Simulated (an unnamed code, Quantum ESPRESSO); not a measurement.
# Are band offsets transitive? AlAs, GaAs and MgS

How the rows were computed: Quantum ESPRESSO 7.5, LDA with GBRV files. Each pair is a 5 + 5 layer (110) superlattice with atoms on ideal cubic sites at the pair's mean lattice constant; bulk valence tops are placed on the mean potential of each half. An offset X/Y is the valence top of Y less that of X.

| interface | a (Å) | valence offset (eV) |
| --- | --- | --- |
| AlAs/GaAs | 5.625 | +0.491 |
| GaAs/MgS | 5.61 | −2.126 |

One more run was made and is withheld. What is the offset AlAs/MgS, computed at a = 5.601 Å?

By hand: If offsets were properties of the bulk crystals alone, they would add: +0.491 + (−2.126) = −1.635 eV.

**The withheld run.** −1.810 eV; the sum misses by +0.175 eV. The rule fails by more than 0.15 eV here. The three lattice constants differ by up to 0.4 %, so strain shifts of the valence tops enter the miss along with interface dipoles.

**Limits.** No interface relaxation, no spin-orbit coupling, thickness untested.

Wall times in the study that this comes from, which may hold more runs than are used here (LDA), on shared hosts:

| program | run | formula | atoms | k-mesh | cutoff | hardware | runs | wall time |
| --- | --- | --- | --- | --- | --- | --- | --- | --- |
| Quantum ESPRESSO's pw.x | SCF | AlAs; GaAs; AlGaAs2 | 4 to 20 | 6×8×1 to 6×8×8 | 40 Ry | 4 MPI ranks of AMD EPYC 7R32 (Zen 2) | 3 | 6.8 s to 7.3 min each |
| Quantum ESPRESSO's pw.x | bands at fixed density | AlAs; GaAs | 4 | – | 40 Ry | 4 MPI ranks of AMD EPYC 7R32 (Zen 2) | 2 | 9.3 to 17 s each |
| Quantum ESPRESSO's average.x | – | AlAs; GaAs; AlGaAs2 | 4 to 20 | – | – | 1 thread of AMD EPYC 7R32 (Zen 2) | 3 | 0.73 to 1.2 s each |
| Quantum ESPRESSO's pw.x | SCF | GaAs; MgS; MgGaAsS | 4 to 20 | 6×8×1 to 6×8×8 | 40 Ry | 4 MPI ranks of Intel Xeon 6975P-C (Granite Rapids) | 3 | 13 s to 12 min each |
| Quantum ESPRESSO's pw.x | bands at fixed density | GaAs; MgS | 4 | – | 40 Ry | 4 MPI ranks of Intel Xeon 6975P-C (Granite Rapids) | 2 | 15 to 21 s each |
| Quantum ESPRESSO's average.x | – | GaAs; MgS; MgGaAsS | 4 to 20 | – | – | 1 thread of Intel Xeon 6975P-C (Granite Rapids) | 3 | 0.73 to 1.1 s each |
| Quantum ESPRESSO's pw.x | SCF | AlAs; MgS; MgAlAsS | 4 to 20 | 6×8×1 to 6×8×8 | 40 Ry | 4 MPI ranks of Intel Xeon Platinum 8223CL at 3.00GHz (Skylake/Cascade Lake) | 3 | 7.9 s to 5.1 min each |
| Quantum ESPRESSO's pw.x | bands at fixed density | AlAs; MgS | 4 | – | 40 Ry | 4 MPI ranks of Intel Xeon Platinum 8223CL at 3.00GHz (Skylake/Cascade Lake) | 2 | 11 to 13 s each |
| Quantum ESPRESSO's average.x | – | AlAs; MgS; MgAlAsS | 4 to 20 | – | – | 1 thread of Intel Xeon Platinum 8223CL at 3.00GHz (Skylake/Cascade Lake) | 3 | 0.72 to 1.1 s each |

Each time is that of one step. Some steps read the files of earlier runs, which need not all be listed here.
